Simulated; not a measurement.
# LiF (001) on Pd(100): work function and capacitance

Aim: how a film of LiF (001) changes the work function of Pd(100), and how thick it looks to a field.

Program: an electronic-structure code. Level of theory: plane-wave DFT, PBE-D3(BJ), built-in PAW. Results are calculated unless marked as measured.

### 1. The starting structure

The cell holds 4 atoms: 4 Pd. Its edges and angles: a = 2.850 Å, b = 2.850 Å, c = 23.672 Å, α = 90.0°, β = 90.0°, γ = 90.0°. Vacuum lies along c.

### 2. The bare metal

The metal alone, strained to the film's lattice, gives the work function from which the change is counted. The dipole correction removes the false field that a one-sided slab makes across the periodic vacuum, so each face gets a flat vacuum level of its own.

The input, input.yaml:

```yaml
crystal:
  lattice:
    - [2.84964033, 0.0, 0.0]
    - [0.0, 2.84964033, 0.0]
    - [0.0, 0.0, 23.6722648962]
  atoms:
    - { symbol: Pd, position: [0.5, 0.5, 0.3801917577] }
    - { symbol: Pd, position: [0.0, 0.0, 0.4600639192] }
    - { symbol: Pd, position: [0.5, 0.5, 0.5399360808] }
    - { symbol: Pd, position: [0.0, 0.0, 0.6198082423] }
kpoints:
  mp_grid: { grid: [12, 12, 1] }
hamiltonian:
  xc: pbe
  dispersion: d3bj
scf:
  occupations: { method: fermi_dirac, width: 0.1 }
  convergence: { dr2_threshold: 1.0e-09 }
efield:
  axis: 3
  dipole_correction: true
  ramp_position: 0.97
  ramp_width: 0.06
relax:
  f_tol: 0.01
  max_steps: 90
  constraints: [{ sites: [0, 1] }]
output:
  write_potential: true
  write_density: true
  volumetric_format: npy
```

On the command line:

```console
$ dft run input.yaml --threads 8 --pin off --max-ram 12288MiB --backend cpu --events-out ev --progress --plain --runs-dir out
```

Numbers of over 12 decimals in the logs are rounded to 6 here.

The program printed:

```text
Engine: dft, aarch64-unknown-linux-gnu
Pseudopotentials: kind: paw
Pseudopotential: Pd, paw, valence charge 18, recommended cutoff 420 eV (normal), Pd.paw
Functional definition: PBE
  parameter kappa = 0.804
  parameter beta = 0.066725
  exchange = pbe_x(kappa = kappa, mu = beta*pi^2/3)
  correlation = pbe_c(beta = beta)
Crystal: 4 atoms, lattice volume = 192.229 Å³
Basis set: ecut = 420 eV, 3739 PW (Γ), exchange–correlation on 40×40×320 points (8 copies of the dense FFT grid, shifted against one another)
Bands: 44, of which v1, the nominal top of the filled ones, is band 36 counted from 1 (35 counted from 0)
Symmetry: 8 space group operations
k-points: 28 of 144
Non-local potential: Pd, projectors of the file, l = 0: 2, l = 1: 2, l = 2: 2, l = 3: 1
PAW form: soft (Blöchl's): semilocal exchange-correlation on the pseudo side does not see the compensation charge
PAW one-centre angular grid: Pd, 590 points (default); XC on 64 Gauss nodes
Initial density: superposition of atomic densities (neutral atoms: chi_scale 0, normalization atom), corrected by the library's trained network
Initial wavefunctions: pseudopotential atomic-orbital guess
Functional: x = pbe(κ = 0.804, μ = 0.219515), c = pbe(β = 0.066725)
SCF iter   1: F=—  HF=-27891.767950 eV  |F-HF|=—  |Δ(HF+E_count)|=         —  Δρ=7.31e-3  dr2=5.34e-1  ethr=1.77e-3  p=0.000 e·Å  D=5.47e-14 V/Å  ΔV_dip=-0.00 eV  dr2_dipole=7.36e-9  V_vac-E_F(+/−)=4.77/4.77 eV  ⟨swp⟩=8.5  Hψ=5462  notcnv=0  defer=12
efield: sawtooth ramp at fractional position 0.9700 (set: `efield.ramp_position`, or a place that a band, a saddle search or an elastic batch's reference lends), width 0.0600; the density the first Hamiltonian is built on has a dipole p = 0.000 e·Å; the dipole correction subtracts the counter field D = 5.47e-14 V/Å, which shifts the + side's vacuum level by -0.00 eV against the − side's; the planar-averaged density in the ramp window peaks in size at 7.9e-6 e/Å³
preconditioner: auto → LDOS  [metal: Δε(μ)=0.009 eV  Ē_g=6.727 eV  σ=0.100 eV  W_gap=0.02  n_scr=36 (ndim 8)  ℏωp=16.9 eV  f_vac=0.622  D(μ)=8.42/eV (n_scr^D=72)  β→1.0]
SCF iter   2: F=—  HF=-27891.756743 eV  |F-HF|=—  |Δ(HF+E_count)|=   1.12e-2  Δρ=5.75e-3  dr2=9.53e-2  ethr=7.42e-4  p=-0.000 e·Å  D=-3.59e-5 V/Å  ΔV_dip=0.00 eV  dr2_dipole=1.90e-8  V_vac-E_F(+/−)=5.06/5.06 eV  ⟨swp⟩=2.7  Hψ=1636  notcnv=0  defer=36
SCF iter   3: F=—  HF=-27891.751231 eV  |F-HF|=—  |Δ(HF+E_count)|=   5.51e-3  Δρ=2.08e-3  dr2=5.76e-2  ethr=1.32e-4  p=-0.000 e·Å  D=-1.78e-6 V/Å  ΔV_dip=0.00 eV  dr2_dipole=6.98e-11  V_vac-E_F(+/−)=4.98/4.98 eV  ⟨swp⟩=2.0  Hψ=1926  notcnv=0  defer=36
SCF iter   4: F=—  HF=-27891.748648 eV  |F-HF|=—  |Δ(HF+E_count)|=   2.58e-3  Δρ=8.75e-4  dr2=1.85e-3  ethr=8.00e-5  p=0.000 e·Å  D=6.24e-7 V/Å  ΔV_dip=-0.00 eV  dr2_dipole=1.02e-10  V_vac-E_F(+/−)=5.04/5.04 eV  ⟨swp⟩=1.6  Hψ=1228  notcnv=0  defer=36
SCF iter   5: F=—  HF=-27891.748835 eV  |F-HF|=—  |Δ(HF+E_count)|=   1.86e-4  Δρ=2.73e-4  dr2=1.11e-4  ethr=2.58e-6  p=0.000 e·Å  D=2.00e-6 V/Å  ΔV_dip=-0.00 eV  dr2_dipole=2.08e-12  V_vac-E_F(+/−)=5.05/5.05 eV  ⟨swp⟩=2.1  Hψ=1710  notcnv=0  defer=36
SCF iter   6: F=—  HF=-27891.748958 eV  |F-HF|=—  |Δ(HF+E_count)|=   1.24e-4  Δρ=4.11e-5  dr2=4.89e-6  ethr=1.54e-7  p=0.000 e·Å  D=8.62e-7 V/Å  ΔV_dip=-0.00 eV  dr2_dipole=7.11e-11  V_vac-E_F(+/−)=5.04/5.04 eV  ⟨swp⟩=2.0  Hψ=1780  notcnv=0  defer=36
SCF iter   7: F=—  HF=-27891.749023 eV  |F-HF|=—  |Δ(HF+E_count)|=   6.47e-5  Δρ=1.52e-5  dr2=7.18e-7  ethr=6.79e-9  p=0.000 e·Å  D=1.32e-7 V/Å  ΔV_dip=-0.00 eV  dr2_dipole=2.58e-12  V_vac-E_F(+/−)=5.04/5.04 eV  ⟨swp⟩=2.1  Hψ=1871  notcnv=0  defer=36
SCF iter   8: F=—  HF=-27891.749023 eV  |F-HF|=—  |Δ(HF+E_count)|=   3.31e-7  Δρ=8.11e-6  dr2=2.19e-7  ethr=9.97e-10  p=0.000 e·Å  D=1.29e-7 V/Å  ΔV_dip=-0.00 eV  dr2_dipole=6.28e-14  V_vac-E_F(+/−)=5.04/5.04 eV  ⟨swp⟩=2.1  Hψ=1781  notcnv=0  defer=36
SCF iter   9: F=—  HF=-27891.749023 eV  |F-HF|=—  |Δ(HF+E_count)|=   2.09e-8  Δρ=2.37e-6  dr2=1.37e-8  ethr=3.04e-10  p=0.000 e·Å  D=1.44e-8 V/Å  ΔV_dip=-0.00 eV  dr2_dipole=4.14e-14  V_vac-E_F(+/−)=5.04/5.04 eV  ⟨swp⟩=2.4  Hψ=1818  notcnv=0  defer=36
SCF iter  10: F=-27891.749024 eV  HF=-27891.749023 eV  |F-HF|=1.43e-8  |Δ(HF+E_count)|=   3.04e-8  Δρ=6.82e-7  dr2=8.72e-10  ethr=1.39e-12  p=0.000 e·Å  D=6.15e-10 V/Å  ΔV_dip=-0.00 eV  dr2_dipole=2.56e-15  V_vac-E_F(+/−)=5.04/5.04 eV  ⟨swp⟩=6.3  Hψ=8457  notcnv=0
SCF 1 converged in 10 iterations: F = -27891.749024 eV  dr2 = 8.72e-10
  greatest PAW one-centre occupation: 0.999 electrons in one spin orbital (limit 2), on the Pd atom at site 0 (counted from 0), in its partial waves of l = 0
relax step   1: F+E_penalty+E_count = -27891.74902351 eV  Δ(F+E_penalty+E_count) = +0.000e0 eV  max|allowed force component| = 2.376e-1 eV/Å  Δτ_max = 0.0000 Å  (10 SCF iters, accepted)
Initial density: handed on by an earlier stage of this run
Initial wavefunctions: those handed on with the density
iter 1 solved again at ethr=1.15e-3 eV; its pass at ethr=3.10e-3 eV (dr2=8.25e-1 eV) is discarded
SCF iter   1: F=—  HF=-27891.803802 eV  |F-HF|=—  |Δ(HF+E_count)|=         —  Δρ=1.15e-2  dr2=7.60e-1  ethr=1.15e-3  p=-0.000 e·Å  D=-1.54e-8 V/Å  ΔV_dip=0.00 eV  dr2_dipole=1.47e-1  V_vac-E_F(+/−)=4.98/4.98 eV  ⟨swp⟩=1.0  Hψ=4630  notcnv=0  defer=36
efield: sawtooth ramp at fractional position 0.9700 (set: `efield.ramp_position`, or a place that a band, a saddle search or an elastic batch's reference lends), width 0.0600; the density the first Hamiltonian is built on has a dipole p = -0.000 e·Å; the dipole correction subtracts the counter field D = -1.54e-8 V/Å, which shifts the + side's vacuum level by +0.00 eV against the − side's; the planar-averaged density in the ramp window peaks in size at 3.6e-6 e/Å³
preconditioner: auto → LDOS  [metal: Δε(μ)=0.008 eV  Ē_g=6.873 eV  σ=0.100 eV  W_gap=0.02  n_scr=36 (ndim 8)  ℏωp=16.9 eV  f_vac=0.626  D(μ)=7.60/eV (n_scr^D=64)  β→1.0]
SCF iter   2: F=—  HF=-27891.794127 eV  |F-HF|=—  |Δ(HF+E_count)|=   9.68e-3  Δρ=6.24e-3  dr2=2.37e-1  ethr=1.06e-3  p=-0.011 e·Å  D=-1.06e-2 V/Å  ΔV_dip=0.25 eV  dr2_dipole=4.74e-2  V_vac-E_F(+/−)=5.28/5.03 eV  ⟨swp⟩=2.4  Hψ=1975  notcnv=0  defer=36
SCF iter   3: F=—  HF=-27891.763444 eV  |F-HF|=—  |Δ(HF+E_count)|=   3.07e-2  Δρ=2.84e-3  dr2=3.49e-2  ethr=3.29e-4  p=0.001 e·Å  D=1.37e-3 V/Å  ΔV_dip=-0.03 eV  dr2_dipole=2.83e-3  V_vac-E_F(+/−)=4.99/5.02 eV  ⟨swp⟩=2.3  Hψ=2011  notcnv=0  defer=36
[...]
SCF iter  11: F=—  HF=-27891.759460 eV  |F-HF|=—  |Δ(HF+E_count)|=   5.49e-8  Δρ=1.14e-6  dr2=4.59e-9  ethr=1.88e-11  p=0.000 e·Å  D=6.60e-5 V/Å  ΔV_dip=-0.00 eV  dr2_dipole=1.70e-11  V_vac-E_F(+/−)=5.03/5.03 eV  ⟨swp⟩=2.2  Hψ=1685  notcnv=0  defer=36
SCF iter  12: F=—  HF=-27891.759460 eV  |F-HF|=—  |Δ(HF+E_count)|=   1.11e-8  Δρ=5.34e-7  dr2=1.04e-9  ethr=6.37e-12  p=0.000 e·Å  D=6.60e-5 V/Å  ΔV_dip=-0.00 eV  dr2_dipole=2.13e-11  V_vac-E_F(+/−)=5.03/5.03 eV  ⟨swp⟩=2.3  Hψ=1699  notcnv=0  defer=36
SCF iter  13: F=-27891.759460 eV  HF=-27891.759460 eV  |F-HF|=1.84e-9  |Δ(HF+E_count)|=   2.01e-9  Δρ=1.91e-7  dr2=1.51e-10  ethr=1.39e-12  p=0.000 e·Å  D=6.60e-5 V/Å  ΔV_dip=-0.00 eV  dr2_dipole=6.03e-12  V_vac-E_F(+/−)=5.03/5.03 eV  ⟨swp⟩=7.3  Hψ=6551  notcnv=0
SCF 2 converged in 13 iterations: F = -27891.759460 eV  dr2 = 1.51e-10
  greatest PAW one-centre occupation: 0.999 electrons in one spin orbital (limit 2), on the Pd atom at site 3 (counted from 0), in its partial waves of l = 0
relax step   2: F+E_penalty+E_count = -27891.75945974 eV  Δ(F+E_penalty+E_count) = -1.044e-2 eV  max|allowed force component| = 1.214e-1 eV/Å  Δτ_max = 0.1437 Å  (13 SCF iters, accepted)
SCF iter   1: F=—  HF=-27891.765044 eV  |F-HF|=—  |Δ(HF+E_count)|=         —  Δρ=2.76e-3  dr2=2.80e-2  ethr=8.79e-4  p=0.000 e·Å  D=6.58e-5 V/Å  ΔV_dip=-0.00 eV  dr2_dipole=3.61e-3  V_vac-E_F(+/−)=5.04/5.04 eV  ⟨swp⟩=3.9  Hψ=2534  notcnv=0  defer=36
efield: sawtooth ramp at fractional position 0.9700 (set: `efield.ramp_position`, or a place that a band, a saddle search or an elastic batch's reference lends), width 0.0600; the density the first Hamiltonian is built on has a dipole p = 0.000 e·Å; the dipole correction subtracts the counter field D = 6.58e-5 V/Å, which shifts the + side's vacuum level by -0.00 eV against the − side's; the planar-averaged density in the ramp window peaks in size at 2.3e-6 e/Å³
preconditioner: auto → LDOS  [metal: Δε(μ)=0.011 eV  Ē_g=6.913 eV  σ=0.100 eV  W_gap=0.03  n_scr=36 (ndim 8)  ℏωp=16.9 eV  f_vac=0.626  D(μ)=7.98/eV (n_scr^D=72)  β→1.0]
SCF iter   2: F=—  HF=-27891.764867 eV  |F-HF|=—  |Δ(HF+E_count)|=   1.77e-4  Δρ=1.77e-3  dr2=1.91e-2  ethr=3.89e-5  p=0.003 e·Å  D=3.20e-3 V/Å  ΔV_dip=-0.08 eV  dr2_dipole=3.70e-3  V_vac-E_F(+/−)=4.96/5.04 eV  ⟨swp⟩=2.0  Hψ=2206  notcnv=0  defer=36
SCF iter   3: F=—  HF=-27891.762134 eV  |F-HF|=—  |Δ(HF+E_count)|=   2.73e-3  Δρ=6.10e-4  dr2=2.37e-3  ethr=2.65e-5  p=0.000 e·Å  D=6.09e-5 V/Å  ΔV_dip=-0.00 eV  dr2_dipole=4.04e-4  V_vac-E_F(+/−)=5.03/5.04 eV  ⟨swp⟩=2.0  Hψ=1871  notcnv=0  defer=36
SCF iter   4: F=—  HF=-27891.761989 eV  |F-HF|=—  |Δ(HF+E_count)|=   1.45e-4  Δρ=2.83e-4  dr2=2.01e-4  ethr=3.29e-6  p=0.000 e·Å  D=1.26e-5 V/Å  ΔV_dip=-0.00 eV  dr2_dipole=5.97e-6  V_vac-E_F(+/−)=5.03/5.03 eV  ⟨swp⟩=2.0  Hψ=1719  notcnv=0  defer=36
SCF iter   5: F=—  HF=-27891.761945 eV  |F-HF|=—  |Δ(HF+E_count)|=   4.38e-5  Δρ=4.81e-5  dr2=8.63e-6  ethr=2.79e-7  p=0.000 e·Å  D=5.68e-5 V/Å  ΔV_dip=-0.00 eV  dr2_dipole=2.35e-6  V_vac-E_F(+/−)=5.03/5.03 eV  ⟨swp⟩=2.8  Hψ=2242  notcnv=0  defer=36
SCF iter   6: F=—  HF=-27891.762006 eV  |F-HF|=—  |Δ(HF+E_count)|=   6.12e-5  Δρ=2.10e-5  dr2=1.60e-6  ethr=1.20e-8  p=0.000 e·Å  D=3.76e-5 V/Å  ΔV_dip=-0.00 eV  dr2_dipole=1.95e-7  V_vac-E_F(+/−)=5.03/5.03 eV  ⟨swp⟩=1.6  Hψ=1482  notcnv=0  defer=36
SCF iter   7: F=—  HF=-27891.762011 eV  |F-HF|=—  |Δ(HF+E_count)|=   5.09e-6  Δρ=1.07e-5  dr2=4.84e-7  ethr=2.23e-9  p=0.000 e·Å  D=4.63e-5 V/Å  ΔV_dip=-0.00 eV  dr2_dipole=2.63e-9  V_vac-E_F(+/−)=5.03/5.03 eV  ⟨swp⟩=1.4  Hψ=1238  notcnv=0  defer=36
SCF iter   8: F=—  HF=-27891.762011 eV  |F-HF|=—  |Δ(HF+E_count)|=   1.22e-7  Δρ=4.45e-6  dr2=9.68e-8  ethr=6.73e-10  p=0.000 e·Å  D=5.40e-5 V/Å  ΔV_dip=-0.00 eV  dr2_dipole=1.07e-9  V_vac-E_F(+/−)=5.03/5.03 eV  ⟨swp⟩=1.2  Hψ=1212  notcnv=0  defer=36
SCF iter   9: F=—  HF=-27891.762012 eV  |F-HF|=—  |Δ(HF+E_count)|=   1.46e-7  Δρ=1.45e-6  dr2=1.19e-8  ethr=1.34e-10  p=0.000 e·Å  D=5.46e-5 V/Å  ΔV_dip=-0.00 eV  dr2_dipole=6.70e-10  V_vac-E_F(+/−)=5.03/5.03 eV  ⟨swp⟩=2.1  Hψ=1565  notcnv=0  defer=36
SCF iter  10: F=—  HF=-27891.762012 eV  |F-HF|=—  |Δ(HF+E_count)|=   2.71e-8  Δρ=6.06e-7  dr2=1.12e-9  ethr=1.65e-11  p=0.000 e·Å  D=5.32e-5 V/Å  ΔV_dip=-0.00 eV  dr2_dipole=8.18e-14  V_vac-E_F(+/−)=5.03/5.03 eV  ⟨swp⟩=2.0  Hψ=1695  notcnv=0  defer=36
SCF iter  11: F=-27891.762012 eV  HF=-27891.762012 eV  |F-HF|=1.37e-9  |Δ(HF+E_count)|=   7.16e-9  Δρ=2.69e-7  dr2=4.58e-10  ethr=1.39e-12  p=0.000 e·Å  D=5.28e-5 V/Å  ΔV_dip=-0.00 eV  dr2_dipole=4.05e-13  V_vac-E_F(+/−)=5.03/5.03 eV  ⟨swp⟩=7.9  Hψ=6798  notcnv=0
SCF 3 converged in 11 iterations: F = -27891.762012 eV  dr2 = 4.58e-10
relax step   3: F+E_penalty+E_count = -27891.76201165 eV  Δ(F+E_penalty+E_count) = -2.552e-3 eV  max|allowed force component| = 3.230e-3 eV/Å  Δτ_max = 0.0419 Å  (11 SCF iters, accepted)
NSCF: frozen V_eff on 28 k-points
the band table was solved once a step of the walk had ended and its energy, with any forces and stress, was formed, with the checks that follow a solve (6756 applications of the Hamiltonian). They found nothing against the state; the energy, forces and stress were not computed again (output.eigenvalues in the input reference)
SCF converged after 11 iterations
Free energy (F): -27891.762012 eV
Harris-Foulkes:  -27891.762012 eV  (|F-HF|=1.37e-9)
Internal energy: -27891.507946 eV  (E = F + TS)
E sigma→0 (E₀):  -27891.634979 eV
Entropy (-TS):   -0.254066 eV (-63.517 meV/atom)
Fermi energy:    2.595857 eV
Dipole field:    D = 0.000052 V/Å  (p = 0.000055 e·Å, saw-weighted, corrected)
Work function:   Φ+ = 5.0311 eV   Φ− = 5.0323 eV
Levels:          The Fermi level and band energies are counted from a zero that moves with the ramp; work functions are not
--- Per-component energies (eV) ---
  E_band       = -1760.483282
  E_kinetic    = 2052.394753
  E_local      = -116605.443115  (includes V_loc(G=0)·N_el)
  E_nonlocal   = 871.060283
  E_hartree    = 57041.560573
  E_xc         = -671.263181
  E_vxc        = -841.626365  (∫ρ·V_xc dr)
  E_paw        = -15002.429393  (= ΣΔE_a)
  E_vpaw       = -1319.988095  (= ΣTr[D̂ρ^β])
  E_aug_tail   = 0.000807  (compensation charges beyond the density's cutoff)
  E_efield     = 0.000000  (sawtooth field / dipole correction)
  E_vefield    = 0.000146  (∫n·V_field dr)
  E_ewald      = 44424.424304
  E_disp       = -1.812978  (pairwise vdW)
  E_smearing   = -0.254066  (= −TS)
  E_closure    = -0.000000  (closes the sum)
  Σ components = -27891.762012   (vs F -27891.762012, Δ=0.00e0)
--- Forces (eV/Å), atoms counted from 1 ---
  atom   1  Pd     0.00000000     0.00000000     0.23049945
  atom   2  Pd     0.00000000     0.00000000    -0.23382259
  atom   3  Pd    -0.00000000     0.00000000     0.00009560
  atom   4  Pd     0.00000000     0.00000000     0.00322972
  max |Σ_I F_I| component: 2.18e-6 eV/Å
--- Band table (eV; the first three rows and the last of 28) ---
  k-point 0: bands = [... 32 lower, 1.9499, 1.9499, 2.0107, 2.3253, 2.5529, 2.6770, 2.6770, 4.0909, ... 4 higher]
  k-point 1: bands = [... 32 lower, 1.7808, 2.1037, 2.1083, 2.2254, 2.5083, 2.5329, 2.7180, 4.3931, ... 4 higher]
  k-point 2: bands = [... 32 lower, 1.6551, 1.7187, 2.0777, 2.0935, 2.5177, 2.7359, 2.8891, 5.0759, ... 4 higher]
  k-point 27: bands = [... 32 lower, 2.5762, 2.6085, 2.9555, 3.0029, 6.6127, 6.6127, 9.1672, 9.1672, ... 4 higher]
--- Relaxed structure (3 steps of the walk, 3 accepted, 0 SCFs on fresh bases) ---
  F+E_penalty+E_count = -27891.76201165 eV   max|allowed force component| = 3.230e-3 eV/Å
  atoms:
    - { symbol: Pd, position: [0.5, 0.5, 0.380192] }
    - { symbol: Pd, position: [0.0, 0.0, 0.460064] }
    - { symbol: Pd, position: [0.5, 0.5, 0.537648] }
    - { symbol: Pd, position: [0, 0.0, 0.615507] }
```

Elapsed: 9.2 s, on 8 threads of Arm Neoverse V2, shared host; peak memory 0.68 GiB.

Relaxation path:

```tsv
step	energy less that of the first step (eV)	largest force component (eV/Å)
1	0.0000	0.2376
2	-0.0104	0.1214
3	-0.0130	0.0032
```

The run keeps the 8 symmetry operations that it works with, so distortions that break them were not tested.

The atoms that moved most (Å):

```tsv
atom	dx	dy	dz	length
Pd4	0.000	0.000	-0.102	0.102
Pd3	0.000	0.000	-0.054	0.054
```

Numbers from this step:

- energy at zero smearing: -27891.6350 eV
- work function, upper face: 5.031 eV
- dipole along the normal: 5.52e-5 e·Å

Running mean over 1.891 and then 2.015 Å of the planar mean; the ramp of the sawtooth is left out. The electron's electrostatic potential energy less the Fermi level by z:

```tsv
z (Å)	electron's electrostatic potential energy less the Fermi level (eV)
3.0	5.03
3.5	5.03
4.0	5.03
4.5	5.03
5.0	5.03
5.5	5.01
6.0	4.94
6.5	4.66
7.0	3.65
7.5	1.54
8.0	-1.31
8.5	-4.18
9.0	-6.40
9.5	-7.52
10.0	-7.86
10.5	-8.03
11.0	-8.21
11.5	-8.34
12.0	-8.39
12.5	-8.38
13.0	-8.31
13.5	-8.19
14.0	-7.89
14.5	-6.85
15.0	-4.65
15.5	-1.76
16.0	1.16
16.5	3.41
17.0	4.57
17.5	4.91
18.0	5.00
18.5	5.02
19.0	5.03
19.5	5.03
20.0	5.03
20.5	5.03
```

The relaxation took 3 steps and lowered the energy by 0.013 eV; the largest force on the free atoms ends at 0.0032 eV/Å.

The work function of the upper face is 5.03 eV.

[end of part 1 of 5]

[Logs are printed without paths, hosts, clocks, repeated set-up lines and the standing remarks that a program may print on its own settings, such as how far it seeks lower states.]

[Hosts, paths, dates, database ids (printed as entryN), source tags and the programs' standing remarks are cut or masked in the printed files.]

[Maps of the electrostatic potential energy from the program leave out the sawtooth potential of an applied field or a dipole correction, so their vacuum need not be flat; planar profiles and work functions include it.]
